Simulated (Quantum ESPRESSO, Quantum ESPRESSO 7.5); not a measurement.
# Thickness dependence of 1T-TiS2

Wanted: polarisability and band edges of 1T-TiS2, layer by layer.

Method: plane-wave DFT, PBE, GBRV ultrasoft pseudopotentials (geometry by pw.x at PBE-D3(BJ), GBRV ultrasoft), in Quantum ESPRESSO 7.5.

### Step 1. The structure

The cell holds 3 atoms: 2 S and 1 Ti. Its edges and angles: a = 3.410 Å, b = 3.410 Å, c = 20.114 Å, α = 90.0°, β = 90.0°, γ = 120.0°. It derives from TiS2. Vacuum lies along c.

Coordinates:

```cif
data_structure
_symmetry_space_group_name_H-M 'P 1'
_symmetry_Int_Tables_number 1
_cell_length_a 3.4100
_cell_length_b 3.4100
_cell_length_c 20.1139
_cell_angle_alpha 90.000
_cell_angle_beta 90.000
_cell_angle_gamma 120.000
_cell_volume 202.55
loop_
_atom_site_label
_atom_site_type_symbol
_atom_site_fract_x
_atom_site_fract_y
_atom_site_fract_z
_atom_site_occupancy
S1 S 0.66667 0.33333 0.42259 1
Ti2 Ti 0.00000 0.00000 0.50000 1
S3 S 0.33333 0.66667 0.57741 1
```

### Step 2. Relaxing cell and ions, 1 layer

Cell and atoms are relaxed with a D3(BJ) correction; only the in-plane cell moves (cell_dofree = 2Dxy), and the cutoff is raised for the stress.

n1.relax.in reads:

```
&control
  prefix = 'n1.relax'
  outdir = './out'
  pseudo_dir = './pseudo'
  nstep = 50
  forc_conv_thr = 0.0004
  calculation = 'vc-relax'
  etot_conv_thr = 1e-06
/
&system
  ibrav = 0
  nat = 3
  ntyp = 2
  ecutwfc = 50
  ecutrho = 250
  vdw_corr = 'grimme-d3'
  dftd3_version = 4
  occupations = 'smearing'
  smearing = 'fd'
  degauss = 0.004
/
&electrons
  conv_thr = 1e-09
  mixing_beta = 0.4
  electron_maxstep = 120
  mixing_mode = 'plain'
/
&ions
/
&cell
  cell_dofree = '2Dxy'
  press_conv_thr = 0.3
/
ATOMIC_SPECIES
  S   32.0600  s_pbe_v1.4.uspp.F.UPF
  Ti  47.8670  ti_pbe_v1.4.uspp.F.UPF
CELL_PARAMETERS angstrom
  3.41000000000000 0.00000000000000 0.00000000000000
  -1.70500000000000 2.95314662690494 0.00000000000000
  0.00000000000000 0.00000000000000 20.11388289225312
ATOMIC_POSITIONS crystal
  S   0.666666666667 0.333333333333 0.422593690414
  Ti  0.000000000000 0.000000000000 0.500000000000
  S   0.333333333333 0.666666666667 0.577406309586
K_POINTS automatic
  12 12 1 0 0 0
```

Command:

```sh
> OMP_NUM_THREADS=1 mpirun -n 4 pw.x -nk 4 -in n1.relax.in > n1.relax.out
```

The log of the run:

```text
Program PWSCF v.7.5 starts
[citation notice left out]

     Parallel version (MPI & OpenMP), running on       4 processor cores
     Number of MPI processes:                 4
     Threads/MPI process:                     1

     MPI processes distributed on     1 nodes
[...]
Current dimensions of program PWSCF are:
     Max number of different atomic species (ntypx) = 10
     Max number of k-points (npk) =  40000
     Max angular momentum in pseudopotentials (lmaxx) =  4
     Message from routine setup:
     using ibrav=0 with symmetry is DISCOURAGED, use correct ibrav instead

     K-points division:     npool     =       4
     Subspace diagonalization in iterative solution of the eigenvalue problem:
     a serial algorithm will be used

     G-vector sticks info
     --------------------
     sticks:   dense  smooth     PW     G-vecs:    dense   smooth      PW
     Sum         721     583    163                91199    65421   10563

     Using Slab Decomposition

     bravais-lattice index     =            0
     lattice parameter (alat)  =       6.4440  a.u.
     unit-cell volume          =    1366.8848 (a.u.)^3
     number of atoms/cell      =            3
     number of atomic types    =            2
     number of electrons       =        24.00
     number of Kohn-Sham states=           16
     kinetic-energy cutoff     =      50.0000  Ry
     charge density cutoff     =     250.0000  Ry
     scf convergence threshold =      1.0E-09
     mixing beta               =       0.4000
     number of iterations used =            8  plain     mixing
     energy convergence thresh.=      1.0E-06
     force convergence thresh. =      4.0E-04
     press convergence thresh. =      3.0E-01
     Exchange-correlation=  SLA  PW   PBX  PBC
                           (   1   4   3   4   0   0   0)
     nstep                     =           50

     celldm(1)=   6.443966  celldm(2)=   0.000000  celldm(3)=   0.000000
     celldm(4)=   0.000000  celldm(5)=   0.000000  celldm(6)=   0.000000

     crystal axes: (cart. coord. in units of alat)
               a(1) = (   1.000000   0.000000   0.000000 )
               a(2) = (  -0.500000   0.866025   0.000000 )
               a(3) = (   0.000000   0.000000   5.898499 )

     reciprocal axes: (cart. coord. in units 2 pi/alat)
               b(1) = (  1.000000  0.577350 -0.000000 )
               b(2) = (  0.000000  1.154701  0.000000 )
               b(3) = (  0.000000 -0.000000  0.169535 )

     PseudoPot. # 1 for S  read from file:
     ./pseudo/s_pbe_v1.4.uspp.F.UPF
     Pseudo is Ultrasoft + core correction, Zval =  6.0
     Generated by new atomic code, or converted to UPF format
     Using radial grid of  907 points,  6 beta functions with:
                l(1) =   0
                l(2) =   0
                l(3) =   1
                l(4) =   1
                l(5) =   2
                l(6) =   2
     Q(r) pseudized with  8 coefficients,  rinner =    1.300   1.300   1.300
                                                       1.300   1.300

     PseudoPot. # 2 for Ti read from file:
     ./pseudo/ti_pbe_v1.4.uspp.F.UPF
     Pseudo is Ultrasoft + core correction, Zval = 12.0
     Generated by new atomic code, or converted to UPF format
     Using radial grid of  851 points,  6 beta functions with:
                l(1) =   0
                l(2) =   0
                l(3) =   1
                l(4) =   1
                l(5) =   2
                l(6) =   2
     Q(r) pseudized with  6 coefficients,  rinner =    1.000   1.000   1.000
                                                       1.000   1.000

     atomic species   valence    mass     pseudopotential
     S                 6.00    32.06000     S ( 1.00)
     Ti               12.00    47.86700     Ti( 1.00)

     12 Sym. Ops., with inversion, found

   Cartesian axes

     site n.     atom                  positions (alat units)
         1        S      tau(   1) = (   0.5000000   0.2886751   2.4926686  )
         2        Ti     tau(   2) = (   0.0000000   0.0000000   2.9492497  )
         3        S      tau(   3) = (  -0.0000000   0.5773503   3.4058308  )

     --------------------------------------------
     DFT-D3 Dispersion Correction (3-body terms):
     --------------------------------------------
       Reference C6 values for interpolation:

         atom   Coordination number   C6
         S          0.000           268.01
         S          0.995           261.99
         S          1.990           251.62
         Ti         0.000          2723.84
         Ti         1.830           604.00
         Ti         3.868           643.18

       Values used:

         atom   Coordination number  R0_AB[au]  C6      C8
         S          3.172            3.128    251.62  12327.26
         Ti         7.742            3.557    643.18  76289.64
         S          3.172            3.128    251.62  12327.26

         Molecular C6 ( Ry / a.u.^6 ) =      3232.09

     number of k points=    19  Fermi-Dirac smearing, width (Ry)=  0.0040
                       cart. coord. in units 2pi/alat
        k(    1) = (   0.0000000   0.0000000   0.0000000), wk =   0.0138889
        k(    2) = (   0.0000000   0.0962250   0.0000000), wk =   0.0833333
        k(    3) = (   0.0000000   0.1924501   0.0000000), wk =   0.0833333
        k(    4) = (   0.0000000   0.2886751   0.0000000), wk =   0.0833333
        k(    5) = (   0.0000000   0.3849002   0.0000000), wk =   0.0833333
        k(    6) = (   0.0000000   0.4811252   0.0000000), wk =   0.0833333
        k(    7) = (   0.0000000  -0.5773503   0.0000000), wk =   0.0416667
        k(    8) = (   0.0833333   0.1443376   0.0000000), wk =   0.0833333
        k(    9) = (   0.0833333   0.2405626   0.0000000), wk =   0.1666667
        k(   10) = (   0.0833333   0.3367877   0.0000000), wk =   0.1666667
[...]
k(   19) = (   0.3333333   0.5773503   0.0000000), wk =   0.0277778

     Dense  grid:    91199 G-vectors     FFT dimensions: (  36,  36, 192)

     Smooth grid:    65421 G-vectors     FFT dimensions: (  30,  30, 180)

     Estimated max dynamical RAM per process >     151.80 MB

     Estimated total dynamical RAM >     540.40 MB

     Check: negative core charge=   -0.000001

     Initial potential from superposition of free atoms

     starting charge      22.9999, renormalised to      24.0000

     negative rho (up, down):  1.974E-03 0.000E+00
     Starting wfcs are   18 randomized atomic wfcs

     total cpu time spent up to now is        1.2 secs

     per-process dynamical memory:    79.0 Mb

[...]
k = 0.0000 0.0000 0.0000 (  8203 PWs)   bands (ev):

   -59.4283 -35.6652 -35.6085 -35.6085 -15.4567 -14.2371  -6.5072  -4.5297
    -4.5297  -3.3238  -1.7185  -1.7185  -1.3212  -1.3212  -0.7495   1.8818

          k = 0.0000 0.0974 0.0000 (  8183 PWs)   bands (ev):

   -59.4274 -35.6633 -35.6184 -35.6107 -15.3724 -14.2080  -6.4107  -4.8129
    -4.5010  -3.0974  -2.4507  -2.1389  -1.1538  -0.9174  -0.5681   1.5807

          k = 0.0000 0.1948 0.0000 (  8175 PWs)   bands (ev):

   -59.4248 -35.6580 -35.6452 -35.6168 -15.1315 -14.1270  -6.1370  -5.3042
    -4.4361  -3.6079  -2.8381  -2.6324  -1.2377  -0.4891  -0.2675   1.1555

          k = 0.0000 0.2921 0.0000 (  8143 PWs)   bands (ev):

   -59.4213 -35.6821 -35.6503 -35.6252 -14.7721 -14.0112  -5.8327  -5.6690
    -4.7508  -4.3944  -2.9779  -2.9249  -1.4379  -0.2622  -0.0522   1.1757

          k = 0.0000 0.3895 0.0000 (  8144 PWs)   bands (ev):

   -59.4178 -35.7184 -35.6430 -35.6335 -14.3689 -13.8849  -6.2677  -5.7223
    -5.1128  -4.4284  -3.3276  -3.1298  -1.6201  -0.2088   0.0877   1.6229

          k = 0.0000 0.4869 0.0000 (  8162 PWs)   bands (ev):

   -59.4152 -35.7448 -35.6396 -35.6375 -14.0496 -13.7677  -6.8694  -5.9266
    -4.8128  -4.5013  -3.6941  -3.1532  -1.7398  -0.2172   0.1705   1.8366

[...]
the Fermi energy is    -1.8382 ev

!    total energy              =    -167.79365350 Ry
     estimated scf accuracy    <          6.8E-12 Ry
     smearing contrib. (-TS)   =      -0.00032125 Ry
     internal energy E=F+TS    =    -167.79333225 Ry

     The total energy is F=E-TS. E is the sum of the following terms:
     one-electron contribution =    -894.81085809 Ry
     hartree contribution      =     446.96087333 Ry
     xc contribution           =     -34.92083162 Ry
     ewald contribution        =     315.03826430 Ry
     DFT-D3 Dispersion         =      -0.06078018 Ry

     convergence has been achieved in   7 iterations

     negative rho (up, down):  1.805E-03 0.000E+00

     Forces acting on atoms (cartesian axes, Ry/au):

     atom    1 type  1   force =     0.00000000    0.00000000   -0.00000007
     atom    2 type  2   force =     0.00000000   -0.00000000    0.00000000
     atom    3 type  1   force =    -0.00000000    0.00000000    0.00000007

     Total force =     0.000000     Total SCF correction =     0.000001
     SCF correction compared to forces is large: reduce conv_thr to get better values

     Computing stress (Cartesian axis) and pressure

     negative rho (up, down):  1.805E-03 0.000E+00
          total   stress  (Ry/bohr**3)                   (kbar)     P=       -0.03
   0.00000000  -0.00000000  -0.00000000            0.00       -0.00       -0.00
  -0.00000000   0.00000000  -0.00000000           -0.00        0.00       -0.00
   0.00000000   0.00000000  -0.00000054            0.00        0.00       -0.08

     Energy error            =      6.2E-07 Ry
     Gradient error          =      7.1E-08 Ry/Bohr
     Cell gradient error     =      6.5E-06 kbar

     bfgs converged in  11 scf cycles and  10 bfgs steps
     (criteria: energy <  1.0E-06 Ry, force <  4.0E-04 Ry/Bohr, cell <  3.0E-01 kbar)

     End of BFGS Geometry Optimization

     Final enthalpy           =    -167.7936535021 Ry

     File ./out/n1.relax.bfgs deleted, as requested
Begin final coordinates
     new unit-cell volume =   1334.75828 a.u.^3 (   197.79077 Ang^3 )
     density =      0.94018 g/cm^3

CELL_PARAMETERS (angstrom)
   3.369688350  -0.000000000   0.000000000
  -1.684844175   2.918235714   0.000000000
   0.000000000   0.000000000  20.113882892

ATOMIC_POSITIONS (crystal)
S                0.6666666667        0.3333333333        0.4288448914
Ti               0.0000000000        0.0000000000        0.5000000000
S                0.3333333333        0.6666666667        0.5711551086
End final coordinates

[...]
Final scf calculation at the relaxed structure.
     The G-vectors are recalculated for the final unit cell
     Results may differ from those at the preceding step.

     G-vector sticks info
     --------------------
     sticks:   dense  smooth     PW     G-vecs:    dense   smooth      PW
     Sum         691     559    163                88949    63717   10395

     Using Slab Decomposition

     bravais-lattice index     =            0
     lattice parameter (alat)  =       6.4440  a.u.
     unit-cell volume          =    1334.7583 (a.u.)^3
     number of atoms/cell      =            3
     number of atomic types    =            2
     number of electrons       =        24.00
     number of Kohn-Sham states=           16
     kinetic-energy cutoff     =      50.0000  Ry
     charge density cutoff     =     250.0000  Ry
     scf convergence threshold =      1.0E-11
     mixing beta               =       0.4000
     number of iterations used =            8  plain     mixing
     press convergence thresh. =      3.0E-01
     Exchange-correlation=  SLA  PW   PBX  PBC
                           (   1   4   3   4   0   0   0)

     celldm(1)=   6.443966  celldm(2)=   0.000000  celldm(3)=   0.000000
     celldm(4)=   0.000000  celldm(5)=   0.000000  celldm(6)=   0.000000

     crystal axes: (cart. coord. in units of alat)
               a(1) = (   0.988178  -0.000000   0.000000 )
               a(2) = (  -0.494089   0.855788   0.000000 )
               a(3) = (   0.000000   0.000000   5.898499 )

     reciprocal axes: (cart. coord. in units 2 pi/alat)
               b(1) = (  1.011963  0.584257 -0.000000 )
               b(2) = (  0.000000  1.168514 -0.000000 )
               b(3) = ( -0.000000 -0.000000  0.169535 )

     PseudoPot. # 1 for S  read from file:
     ./pseudo/s_pbe_v1.4.uspp.F.UPF
     Pseudo is Ultrasoft + core correction, Zval =  6.0
     Generated by new atomic code, or converted to UPF format
     Using radial grid of  907 points,  6 beta functions with:
                l(1) =   0
                l(2) =   0
                l(3) =   1
                l(4) =   1
                l(5) =   2
                l(6) =   2
     Q(r) pseudized with  8 coefficients,  rinner =    1.300   1.300   1.300
                                                       1.300   1.300

     PseudoPot. # 2 for Ti read from file:
     ./pseudo/ti_pbe_v1.4.uspp.F.UPF
     Pseudo is Ultrasoft + core correction, Zval = 12.0
     Generated by new atomic code, or converted to UPF format
     Using radial grid of  851 points,  6 beta functions with:
                l(1) =   0
                l(2) =   0
                l(3) =   1
                l(4) =   1
                l(5) =   2
                l(6) =   2
     Q(r) pseudized with  6 coefficients,  rinner =    1.000   1.000   1.000
                                                       1.000   1.000

     atomic species   valence    mass     pseudopotential
     S                 6.00    32.06000     S ( 1.00)
     Ti               12.00    47.86700     Ti( 1.00)

     12 Sym. Ops., with inversion, found

   Cartesian axes

     site n.     atom                  positions (alat units)
         1        S      tau(   1) = (   0.4940892   0.2852625   2.5295413  )
         2        Ti     tau(   2) = (  -0.0000000   0.0000000   2.9492497  )
         3        S      tau(   3) = (  -0.0000000   0.5705251   3.3689581  )

     --------------------------------------------
     DFT-D3 Dispersion Correction (3-body terms):
     --------------------------------------------
       Reference C6 values for interpolation:

         atom   Coordination number   C6
         S          0.000           268.01
         S          0.995           261.99
         S          1.990           251.62
         Ti         0.000          2723.84
         Ti         1.830           604.00
         Ti         3.868           643.18

       Values used:

         atom   Coordination number  R0_AB[au]  C6      C8
         S          3.337            3.128    251.62  12327.25
         Ti         8.147            3.557    643.18  76289.64
         S          3.337            3.128    251.62  12327.25

         Molecula
```

Run time: 2.6 min. Hardware: 4 MPI ranks of Arm Neoverse V2, shared host; peak memory 0.71 GiB.

Step by step:

| step | energy less that of the first step (eV) | largest force (eV/Å) | volume (Å³) |
| --- | --- | --- | --- |
| 1 | 0.0000 | 1.5673 | 202.55 |
| 2 | -0.1062 | 1.2073 | 201.12 |
| 3 | -0.1896 | 0.7720 | 199.55 |
| 4 | -0.2408 | 0.0363 | 197.24 |
| 5 | -0.2409 | 0.0067 | 197.20 |
| 6 | -0.2409 | 0.0038 | 197.25 |
| 7 | -0.2409 | 0.0027 | 197.30 |
| 8 | -0.2409 | 0.0020 | 197.37 |
| 9 | -0.2410 | 0.0014 | 197.48 |
| 10 | -0.2410 | 0.0006 | 197.64 |
| 11 | -0.2410 | 0.0000 | 197.79 |
| 12 | -0.2410 | 0.0000 | 197.79 |

```csv
cell as run,before,after,change
a (Å),3.410,3.370,-1.2 %
b (Å),3.410,3.370,-1.2 %
```

The atoms that moved most (Å, along periodic axes as changes of fractional coordinates times the final cell, across vacuum about the mean position):

```csv
atom,dx,dy,dz,length
S3,0.000,0.000,-0.126,0.126
S1,0.000,0.000,0.126,0.126
```

The relaxed structure:

```xyz
3
Lattice="3.3697 0.0000 0.0000 -1.6848 2.9182 0.0000 0.0000 0.0000 20.1139" Properties=species:S:1:pos:R:3
S     1.6848    0.9727    8.6257
Ti    0.0000    0.0000   10.0569
S     0.0000    1.9455   11.4881
```

 The last row is no step: it is a fresh SCF in the final cell with a new plane-wave basis, +0 meV from the row before.

This step gave:

* free energy: -2282.9489 eV
* energy at zero smearing: -2282.9467 eV
* Fermi energy: -1.838 eV

(Continued in part 2 of 7.)

[Logs are printed without paths, hosts, clocks, repeated set-up lines and the standing remarks that a program may print on its own settings, such as how far it seeks lower states.]

[Hosts, paths, dates, database ids (printed as entryN), source tags and the programs' standing remarks are cut or masked in the printed files.]

[Maps of the electrostatic potential energy from the unnamed code leave out the sawtooth potential of an applied field or a dipole correction, so their vacuum need not be flat; planar profiles and work functions include it.]
